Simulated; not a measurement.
In doubt: masses and optical values from hybrid runs of this build are listed as unsure (in some of the runs), which bears on the screening that GW takes from such a start.

WSeS (2H monolayer (Janus)), computed twice by G0W0.

The cell holds 3 atoms: 1 W, 1 S and 1 Se. Cell: a = 3.207 Å, b = 3.207 Å, c = 29.700 Å, α = 90.0°, β = 90.0°, γ = 120.0°. Vacuum lies along c.

```xyz
3
Lattice="3.2072 0.0000 0.0000 -1.6036 2.7775 0.0000 0.0000 0.0000 29.7000" Properties=species:S:1:pos:R:3
W     0.0000    1.8517   14.9366
S     1.6036    0.9258   16.4698
Se    1.6036    0.9258   13.2302
```

The structure was relaxed with PBEsol. The runs that relaxed it are not among those shown. Spin-orbit coupling is left out unless a run names it.

The first (start HSE06, 6×6×1 mesh, 238 empty bands, screening to 54 eV, PAW set soft_1 files; 8 threads of AMD EPYC 9B14 (Zen 4), shared host) gave, on its mesh: starting gap 2.34 eV, G0W0 gap 2.80 eV, mean of 1 + 4πα/V (set by the cell height) 2.59, 90 s.

Q: The second changes start from HSE06 to PBEsol and mesh from 6×6×1 to 9×9×1. What does it give?

It gave: starting gap 1.83 eV, G0W0 gap 2.60 eV, mean of 1 + 4πα/V (set by the cell height) 2.96, 90 s. The G0W0 gap moves by −0.20 eV, −0.50 eV from the start and +0.30 eV from the correction.

Limits: not at the basis limit; coarse mesh for a sheet; no spin-orbit coupling.

[Paths, hosts, dates, memory and timing lines, banners, echoed tables and standing remarks are left out of the program output.]

[Logs are printed without paths, hosts, clocks, repeated set-up lines and the standing remarks that a program may print on its own settings, such as how far it seeks lower states.]

[Runs of the session that timed out or met a known fault of the program may be left out.]

[Cells called generated may have been cut or substituted from an entry of the Crystallography Open Database or the Materials Project.]

[Hosts, paths, dates, database ids (printed as entryN), source tags and the programs' standing remarks are cut or masked in the printed files.]
